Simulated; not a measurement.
# I(V) of W(100) / 3 layers MgO / W(100), part 2 of 2

How does W(100) / 3 layers MgO / W(100) conduct as the bias rises, and where does the voltage fall?

unnamed code; plane-wave DFT, PBE+D3(BJ), PAW files; relaxation of a short slab with its lowest layers held; PAW set soft_1 (the session's first sound run).

So far. Step 2 (Relaxation of a short slab): The largest force component on a free atom ends at 0.015 eV/Å, under the tolerance of 0.03, after 6 steps.

**3. Under bias**

Bulk layers are now laid under and over the relaxed middle, so that the leads repeat exactly. The density is solved on a 6×6 mesh with one point along the slab's normal, since vacuum closes the cell; the transmission takes a finer 16×16 mesh, because tunnelling weighs small parts of the zone. The current is taken at 300 K, and the energy step of 0.036 eV resolves that Fermi function; the density is filled with the wider smearing of 0.1 eV, which the coarser mesh needs. The outer part of each lead acts as a reservoir.

This step: plane-wave DFT, PBE, PAW files; density and current solved under bias between two reservoirs (Landauer), middle relaxed in a short slab, bulk layers laid on; PAW set soft_1.

System of this step: W(100) / 3 layers MgO / W(100). The cell holds 35 atoms: 29 W, 3 O and 3 Mg. Cell: a = 3.165 Å, b = 3.165 Å, c = 64.681 Å, α = 90.0°, β = 90.0°, γ = 90.0°. It derives from MgO and W. Regions: left lead, 15 atoms (15 W); barrier, 6 atoms (3 O and 3 Mg); right lead, 14 atoms (14 W). Vacuum lies along c.

Contents of input.yaml:

```yaml
crystal:
  lattice:
    - [3.1648, 0.0, 0.0]
    - [0.0, 3.1648, 0.0]
    - [0.0, 0.0, 64.6809464025]
  atoms:
    - { symbol: W, position: [0.0, 0.0, 0.1082235247] }
    - { symbol: W, position: [0.5, 0.5, 0.1326882255] }
    - { symbol: W, position: [0.0, 0.0, 0.1571529263] }
    - { symbol: W, position: [0.5, 0.5, 0.181617627] }
    - { symbol: W, position: [0.0, 0.0, 0.2060823278] }
    - { symbol: W, position: [0.5, 0.5, 0.2305470286] }
    - { symbol: W, position: [0.0, 0.0, 0.2550117294] }
    - { symbol: W, position: [0.5, 0.5, 0.2794764302] }
    - { symbol: W, position: [0.0, 0.0, 0.3039411309] }
    - { symbol: W, position: [0.5, 0.5, 0.3284058317] }
    - { symbol: W, position: [0.0, 0.0, 0.3528705325] }
    - { symbol: W, position: [0.5, 0.5, 0.3773352333] }
    - { symbol: W, position: [0.0, 0.0, 0.4017999341] }
    - { symbol: W, position: [0.5, 0.5, 0.4273000399] }
    - { symbol: W, position: [0.0, 0.0, 0.4492580024] }
    - { symbol: O, position: [0.0, 0.0, 0.4823405507] }
    - { symbol: Mg, position: [0.5, 0.5, 0.4805989473] }
    - { symbol: O, position: [0.5, 0.5, 0.5130821776] }
    - { symbol: Mg, position: [0.0, 0.0, 0.513082083] }
    - { symbol: O, position: [0.0, 0.0, 0.5438294804] }
    - { symbol: Mg, position: [0.5, 0.5, 0.5455408876] }
    - { symbol: W, position: [0.0, 0.0, 0.5769198801] }
    - { symbol: W, position: [0.5, 0.5, 0.5982000659] }
    - { symbol: W, position: [0.0, 0.0, 0.6226647667] }
    - { symbol: W, position: [0.5, 0.5, 0.6471294675] }
    - { symbol: W, position: [0.0, 0.0, 0.6715941683] }
    - { symbol: W, position: [0.5, 0.5, 0.6960588691] }
    - { symbol: W, position: [0.0, 0.0, 0.7205235698] }
    - { symbol: W, position: [0.5, 0.5, 0.7449882706] }
    - { symbol: W, position: [0.0, 0.0, 0.7694529714] }
    - { symbol: W, position: [0.5, 0.5, 0.7939176722] }
    - { symbol: W, position: [0.0, 0.0, 0.818382373] }
    - { symbol: W, position: [0.5, 0.5, 0.8428470737] }
    - { symbol: W, position: [0.0, 0.0, 0.8673117745] }
    - { symbol: W, position: [0.5, 0.5, 0.8917764753] }
kpoints:
  mp_grid: { grid: [6, 6, 1] }
hamiltonian:
  xc: pbe
  pseudopotentials: { kind: paw, paw: { folder: soft_1 } }
scf:
  occupations: { method: fermi_dirac, width: 0.1 }
  max_iter: 80
output:
  current_voltage:
    leads: [[5, 7], [28, 30]]
    bias: [0.25, 0.5, 1.0]
    kmesh: [16, 16]
    de: 0.036
    electrode_ends: [14, 21]
  write_potential: true
  write_density: true
  volumetric_format: npy
  elf: true
```

The run is started by

```
$ dft run input.yaml --threads 4 --pin off --max-ram 15360MiB --backend cpu --events-out ev --progress --plain --runs-dir out
```

Numbers of over 12 decimals in the logs are rounded to 6 here.

Log:

```text
[...]
Crystal: 35 atoms, lattice volume = 647.842 Å³
Basis set: ecut = 420 eV, 12761 PW (Γ)
Bands: 273, of which v1, the nominal top of the filled ones, is band 227 counted from 1 (226 counted from 0)
Symmetry: 8 space group operations
[...]
k-points: 10 of 36
[...]
SCF iter   1: F=—  HF=-308679.385975 eV  |F-HF|=—  |Δ(HF+E_count)|=         —  Δρ=7.60e-2  dr2=5.36e2  ethr=3.10e-3  ⟨swp⟩=6.9  Hψ=10395  notcnv=0
[...]
SCF iter  13: F=-308665.128671 eV  HF=-308665.128672 eV  |F-HF|=3.65e-8  |Δ(HF+E_count)|=   3.67e-9  Δρ=1.65e-6  dr2=4.79e-8  ethr=2.20e-11  ⟨swp⟩=12.6  Hψ=9016  notcnv=0
SCF 1 converged in 13 iterations: F = -308665.128671 eV  dr2 = 4.79e-8
[...]
bias +0 V, iteration  1: dr2 2.32e-2 eV, mean Fermi level 16.0872 eV
bias +0 V, iteration  2: dr2 4.60e-3 eV, mean Fermi level 16.0907 eV
bias +0 V, iteration  3: dr2 9.03e-4 eV, mean Fermi level 16.0892 eV
bias +0 V, iteration  4: dr2 1.44e-4 eV, mean Fermi level 16.0895 eV
bias +0 V, iteration  5: dr2 1.40e-5 eV, mean Fermi level 16.0898 eV
bias +0 V, iteration  6: dr2 8.09e-7 eV, mean Fermi level 16.0899 eV
bias +0 V, iteration  7: dr2 1.05e-7 eV, mean Fermi level 16.0899 eV
bias +0 V, iteration  8: dr2 1.36e-8 eV, mean Fermi level 16.0900 eV
bias +0.25 V, iteration  1: dr2 8.32e1 eV, mean Fermi level 16.0877 eV
bias +0.25 V, iteration  2: dr2 1.23e1 eV, mean Fermi level 16.0846 eV
bias +0.25 V, iteration  3: dr2 9.83e-2 eV, mean Fermi level 16.0869 eV
bias +0.25 V, iteration  4: dr2 4.69e-3 eV, mean Fermi level 16.0859 eV
bias +0.25 V, iteration  5: dr2 7.52e-4 eV, mean Fermi level 16.0860 eV
bias +0.25 V, iteration  6: dr2 1.36e-4 eV, mean Fermi level 16.0859 eV
bias +0.25 V, iteration  7: dr2 2.29e-5 eV, mean Fermi level 16.0859 eV
bias +0.25 V, iteration  8: dr2 2.77e-6 eV, mean Fermi level 16.0860 eV
bias +0.25 V, iteration  9: dr2 4.19e-7 eV, mean Fermi level 16.0860 eV
bias +0.25 V, iteration 10: dr2 1.07e-7 eV, mean Fermi level 16.0860 eV
bias +0.25 V, iteration 11: dr2 1.45e-8 eV, mean Fermi level 16.0860 eV
bias +0.5 V, iteration  1: dr2 8.63e-4 eV, mean Fermi level 16.0821 eV
bias +0.5 V, iteration  2: dr2 2.33e-4 eV, mean Fermi level 16.0821 eV
bias +0.5 V, iteration  3: dr2 2.94e-5 eV, mean Fermi level 16.0821 eV
bias +0.5 V, iteration  4: dr2 1.24e-5 eV, mean Fermi level 16.0822 eV
bias +0.5 V, iteration  5: dr2 1.72e-6 eV, mean Fermi level 16.0823 eV
bias +0.5 V, iteration  6: dr2 4.82e-8 eV, mean Fermi level 16.0823 eV
bias +1 V, iteration  1: dr2 2.03e-3 eV, mean Fermi level 16.0746 eV
bias +1 V, iteration  2: dr2 4.19e-4 eV, mean Fermi level 16.0745 eV
bias +1 V, iteration  3: dr2 7.66e-4 eV, mean Fermi level 16.0747 eV
bias +1 V, iteration  4: dr2 6.87e-5 eV, mean Fermi level 16.0746 eV
bias +1 V, iteration  5: dr2 5.77e-6 eV, mean Fermi level 16.0747 eV
bias +1 V, iteration  6: dr2 3.10e-7 eV, mean Fermi level 16.0747 eV
bias +1 V, iteration  7: dr2 2.72e-8 eV, mean Fermi level 16.0747 eV
transmission: 172 of 1710 steps passed
transmission: 342 of 1710 steps passed
[...]
transmission: 1755 of 1755 steps passed
[...]
SCF converged after 13 iterations
Free energy (F): -308665.128671 eV
[...]
Internal energy: -308664.456104 eV  (E = F + TS)
E sigma→0 (E₀):  -308664.792388 eV
Entropy (-TS):   -0.672567 eV (-19.216 meV/atom)
Fermi energy:    16.089877 eV
[...]
--- Band table (eV; the first three rows and the last of 10) ---
  k-point 0: bands = [... 223 lower, 15.6904, 15.6904, 15.7978, 15.7985, 15.8613, 15.8786, 15.8786, 15.9618, ... 42 higher]
  k-point 1: bands = [... 223 lower, 15.9422, 16.1470, 16.2086, 16.2137, 16.2139, 16.3692, 16.3789, 16.3891, ... 42 higher]
  k-point 2: bands = [... 223 lower, 15.5974, 15.7357, 15.9096, 15.9903, 16.0773, 16.1557, 16.2671, 16.2897, ... 42 higher]
  k-point 9: bands = [... 223 lower, 17.7271, 17.7271, 17.8118, 17.8118, 17.9934, 17.9946, 18.2288, 18.2288, ... 42 higher]
--- Current–voltage curve ---
  leads      : [5, 7] from 7.00 to 25.99 and [28, 30] from 38.69 to 57.68 Å, reservoirs outside 19.08 and 45.60
  electrodes : end at 29.06 and 37.32 Å
  density    : 394 bands, filled at a thermal energy of 1.000e-1 eV; current at 300 K
  bias (V)   current (A)   every other point   every other energy   edges, levels   drop (V)   electrons moved   misfit (meV)   iterations
        +0      0.0000e0            0.0000e0             0.0000e0        0.0000e0     +0.000            0.00e0          116.3   8
     +0.25     1.4043e-8           1.4800e-8            1.3881e-8      1.7206e-10     +0.247           3.05e-3          114.0   11
      +0.5     2.3695e-8           1.7136e-8            2.3618e-8      1.6582e-10     +0.494           6.15e-3          111.7   6
        +1     4.4422e-8           3.1929e-8            4.5663e-8       1.8309e-9     +0.989           1.23e-2          107.2   7
  At 0 V the conductance is 1.1698e-7 S, 1.1680e12 S/m².
```

Elapsed: 21 min, on 4 threads of Arm Neoverse V2, shared host; peak memory 6.2 GiB.

The column dr2 measures how far the density is from self-consistency, as an energy; F and HF (Harris–Foulkes) agree once it is small.

Numbers from this step:

```yaml
free_energy: -308665.1287 eV
energy_at_zero_smearing: -308664.7924 eV
fermi_energy: 16.09 eV
conductance_at_0_v: 1.17e12 S/m²
conductance_at_0_v_per_cell: 0.001510 G₀
current_at_0p25_v: 1.40e-8 A
voltage_drop_at_0p25_v: 0.2470 V
current_at_0p5_v: 2.37e-8 A
voltage_drop_at_0p5_v: 0.4937 V
current_at_1_v: 4.44e-8 A
voltage_drop_at_1_v: 0.9888 V
cell_area: 10.02 Å²
i_v_at_the_lowest_positive_bias_per_cell: 7.25e-4 G₀
```

Cell area 10.016 Å². The current through one cell, I by bias:

| bias (V) | current through one cell, I (nA) |
| --- | --- |
| 0.000 | 0 |
| 0.250 | 14.0 |
| 0.500 | 23.7 |
| 1.000 | 44.4 |

Curves for up to five of the biases; the window between the two Fermi levels is ±V/2. Table of transmission per spin, zone mean by energy, zero at the mean Fermi level; read off at these points:

| energy (eV) | 0 V | 0.25 V | 0.5 V | 1 V |
| --- | --- | --- | --- | --- |
| -0.792 | - | - | - | 0.00124 |
| -0.720 | - | - | - | 9.4e-4 |
| -0.648 | - | - | - | 7.6e-4 |
| -0.612 | - | - | - | 7.9e-4 |
| -0.540 | - | - | 0.00166 | 5.6e-4 |
| -0.468 | - | - | 0.00163 | 5.4e-4 |
| -0.396 | - | 0.00190 | 0.00119 | 4.9e-4 |
| -0.360 | - | 0.00181 | 0.00125 | 4.5e-4 |
| -0.288 | 0.00438 | 0.00125 | 8.0e-4 | 3.9e-4 |
| -0.252 | 0.0312 | 0.00133 | 0.00116 | 3.9e-4 |
| -0.216 | 0.0148 | 0.00114 | 8.1e-4 | 3.5e-4 |
| -0.144 | 0.00334 | 0.00894 | 5.5e-4 | 3.3e-4 |
| -0.108 | 0.00336 | 0.00101 | 5.6e-4 | 3.7e-4 |
| -0.036 | 0.00234 | 4.3e-4 | 6.3e-4 | 4.3e-4 |
| 0.000 | 5.8e-4 | 4.1e-4 | 5.7e-4 | 5.8e-4 |
| 0.036 | 4.1e-4 | 2.9e-4 | 9.2e-4 | 4.4e-4 |
| 0.108 | 2.8e-4 | 2.8e-4 | 2.4e-4 | 3.3e-4 |
| 0.144 | 2.8e-4 | 2.6e-4 | 2.3e-4 | 4.6e-4 |
| 0.216 | 3.9e-4 | 2.1e-4 | 2.5e-4 | 4.8e-4 |
| 0.288 | 5.5e-4 | 3.6e-4 | 1.8e-4 | 0.00114 |
| 0.360 | - | 6.5e-4 | 2.9e-4 | 4.3e-4 |
| 0.396 | - | 8.0e-4 | 4.2e-4 | 3.9e-4 |
| 0.468 | - | - | 8.3e-4 | 3.6e-4 |
| 0.540 | - | - | 0.00171 | 4.8e-4 |
| 0.612 | - | - | - | 0.00151 |
| 0.648 | - | - | - | 0.00308 |
| 0.720 | - | - | - | 0.00914 |
| 0.792 | - | - | - | 0.0118 |

The open channels of the leads at 0 V, zone mean by energy, zero at the Fermi level:

| energy (eV) | channels left | channels right |
| --- | --- | --- |
| -0.288 | 1.13 | 1.13 |
| -0.252 | 1.16 | 1.16 |
| -0.216 | 1.16 | 1.16 |
| -0.180 | 1.15 | 1.15 |
| -0.144 | 1.18 | 1.15 |
| -0.108 | 1.18 | 1.18 |
| -0.072 | 1.16 | 1.18 |
| -0.036 | 1.26 | 1.26 |
| 0.000 | 1.32 | 1.32 |
| 0.036 | 1.41 | 1.41 |
| 0.072 | 1.38 | 1.45 |
| 0.108 | 1.38 | 1.40 |
| 0.144 | 1.46 | 1.43 |
| 0.180 | 1.49 | 1.40 |
| 0.216 | 1.49 | 1.49 |
| 0.252 | 1.59 | 1.49 |
| 0.288 | 1.63 | 1.57 |

Hartree potential energy less that at 0 V, planar mean against z:

| z (Å) | 0.25 V (eV) | 0.5 V (eV) | 1 V (eV) |
| --- | --- | --- | --- |
| 2 | 0.0480 | 0.0951 | 0.191 |
| 4 | 0.0968 | 0.193 | 0.389 |
| 6 | 0.123 | 0.246 | 0.492 |
| 8 | 0.121 | 0.242 | 0.484 |
| 10 | 0.121 | 0.243 | 0.485 |
| 12 | 0.121 | 0.242 | 0.485 |
| 14 | 0.121 | 0.242 | 0.485 |
| 16 | 0.121 | 0.242 | 0.484 |
| 18 | 0.121 | 0.242 | 0.484 |
| 20 | 0.121 | 0.242 | 0.485 |
| 22 | 0.121 | 0.242 | 0.485 |
| 24 | 0.121 | 0.243 | 0.485 |
| 26 | 0.121 | 0.243 | 0.485 |
| 28 | 0.122 | 0.244 | 0.489 |
| 30 | 0.117 | 0.238 | 0.478 |
| 32 | 0.0490 | 0.0992 | 0.202 |
| 34 | -0.0357 | -0.0715 | -0.140 |
| 36 | -0.113 | -0.227 | -0.454 |
| 38 | -0.130 | -0.261 | -0.523 |
| 40 | -0.129 | -0.257 | -0.516 |
| 42 | -0.128 | -0.256 | -0.514 |
| 44 | -0.127 | -0.254 | -0.509 |
| 46 | -0.125 | -0.249 | -0.500 |
| 48 | -0.125 | -0.250 | -0.502 |
| 50 | -0.127 | -0.255 | -0.510 |
| 52 | -0.129 | -0.257 | -0.514 |
| 54 | -0.129 | -0.258 | -0.515 |
| 56 | -0.129 | -0.258 | -0.516 |
| 58 | -0.129 | -0.258 | -0.516 |
| 60 | -0.116 | -0.234 | -0.472 |
| 62 | -0.0695 | -0.141 | -0.285 |
| 64 | -0.0193 | -0.0405 | -0.0819 |

ELF in the ca plane at fractional y = 0.000, with atoms of W and O and Mg within 0.2 Å of it. It is the smooth field of the valence electrons, not physical close to the nuclei.

Ten even steps from '0' (0.03) to '9' (0.81), each cell a mean:
```
67234257575243375672697893233219979726757424
64355335653355356641489972011016998513665346
13455532123555432222135520000002454212222455
45554554445544554443100000000000000134445554
24555553234545543332112210000000121123334555
32455433332465433321268851000004786312333356
76245247774254367861599992133118999615877335
37223166166242372372784793221319848826527424
```
Columns run along c (16.0 Å, from fractional 0.36 to 0.61 of the cell), rows up along a (3.2 Å). Atoms in or near the plane, at fractional coordinates: W at (0.40, 0.00), W at (0.45, 0.00), O at (0.48, 0.00), Mg at (0.51, 0.00), O at (0.54, 0.00), W at (0.58, 0.00).

Valence density in the ca plane at fractional y = 0.000, with atoms of W and O and Mg within 0.2 Å of it. It is the smooth field of the valence electrons, not physical close to the nuclei.

Values in units of 1e0 e/Å³, 5 rows by 16 columns, each cell a mean:
```
2.8 2.9 1.4 2.6 2.0 5.1 1.4 2.6 1.7 4.0 0.5 1.8 3.8 0.4 1.1 4.3
0.5 0.5 0.2 0.3 0.1 0.1 0.2 0.3 0.3 0.6 0.3 0.4 0.6 0.3 0.4 0.6
0.3 0.2 0.1 0.1 0.1 0.1 0.1 0.1 0.2 0.3 0.3 0.3 0.3 0.3 0.3 0.3
1.0 1.0 0.4 0.6 0.2 0.3 0.4 0.6 0.6 1.3 0.4 0.7 1.3 0.3 0.5 1.4
3.4 3.6 2.0 3.9 3.7 9.3 2.1 3.8 2.1 4.7 0.6 2.3 4.6 0.5 1.4 5.1
```
Columns run along c (16.0 Å, from fractional 0.44 to 0.68 of the cell), rows up along a (3.2 Å). Atoms in or near the plane, at fractional coordinates: W at (0.45, 0.00), O at (0.48, 0.00), Mg at (0.51, 0.00), O at (0.54, 0.00), W at (0.58, 0.00), W at (0.62, 0.00), W at (0.67, 0.00).

Electrostatic potential energy in the ca plane at fractional y = 0.000, with atoms of W and O and Mg within 0.2 Å of it. With pseudopotentials it is smooth inside the atoms' cores, unlike the true potential.

Values in eV, 5 rows by 16 columns, each cell a mean:
```
-18 -19   2  -6  -5 -16   3  -6  -8 -25   9  -9 -25  11  -2 -27
  8   7  16  16  13  12  16  16  11   4  16  11   4  16  13   3
 16  16  16  16  16  16  16  16  16  15  16  16  15  17  16  15
  0  -1  14  13  10   5  14  13   6  -6  14   5  -6  15   9  -8
-22 -22  -4 -14 -10 -22  -3 -14 -12 -28   7 -13 -28   9  -5 -29
```
Columns run along c (16.0 Å, from fractional 0.44 to 0.68 of the cell; values clipped at the 3rd and 97th percentile), rows up along a (3.2 Å). Atoms in or near the plane, at fractional coordinates: W at (0.45, 0.00), O at (0.48, 0.00), Mg at (0.51, 0.00), O at (0.54, 0.00), W at (0.58, 0.00), W at (0.62, 0.00), W at (0.67, 0.00).

The biased cycles converged, and the potential of a lead differs from one period to the next by at most 116 meV, more than the few hundredths of an eV wanted.

By hand: at 1 V the transmission averages 4.8e-4 per spin between −V/2 and V/2, so I ≈ G0 T V = 7.748×10⁻⁵ S × 4.8e-4 × 1 V = 3.7e-8 A, against 4.4e-8 A from the program's sum. The plain mean is rough: it gives the window sharp edges and knows nothing of levels between the steps.

**4. Slope of the curve**

This step: plane-wave DFT, PBE, PAW files; density and current solved under bias between two reservoirs (Landauer), differences of the sweep; PAW set soft_1.

Table of dI/dV by differences by bias:

| bias (V) | dI/dV by differences (G0 a cell) |
| --- | --- |
| 0.125 | 7.2e-4 |
| 0.375 | 5.0e-4 |
| 0.750 | 5.4e-4 |

**5. Results**

| Quantity | Value |
| --- | --- |
| conductance at 0 V | 1.2e12 S/m² |
| current density at 0.25 V | 1.40e11 A/m² |
| current density at 0.5 V | 2.37e11 A/m² |
| current density at 1 V | 4.44e11 A/m² |
| voltage drop at 1 V | 0.989 V |

In words: The junction passes 4.4e11 A/m² at 1 V and has a conductance of 1.2e12 S/m² at 0 V. With 0.0015 G0 per surface cell the junction is in the tunnelling regime. 98.9 % of the bias falls between the cuts in the two leads at 1 V, the rest at the reservoirs. I/V changes by a factor of 0.79 from 0.25 to 1 V: the curve is sublinear. The conductance at 0 V is 2.1 times I/V at 0.25 V: the program adds narrow levels between its energy steps, which lift the value at 0 V over the thermal mean of the listed points, 0.0011, and weigh less under bias. The leads' potential fails to repeat by up to 116 meV, more than the few hundredths of an eV wanted. On every other k-point the current differs by up to 28 % (at 1 V), so the mesh isn't converged. A semilocal functional makes the barrier's gap too small, which is expected to leave the current too high. Spin-orbit coupling is left out, which matters for W. The MgO is strained by 6.3 % in plane.

[Logs are printed without paths, hosts, clocks, repeated set-up lines and the standing remarks that a program may print on its own settings, such as how far it seeks lower states.]

[Hosts, paths, dates, database ids (printed as entryN), source tags and the programs' standing remarks are cut or masked in the printed files.]
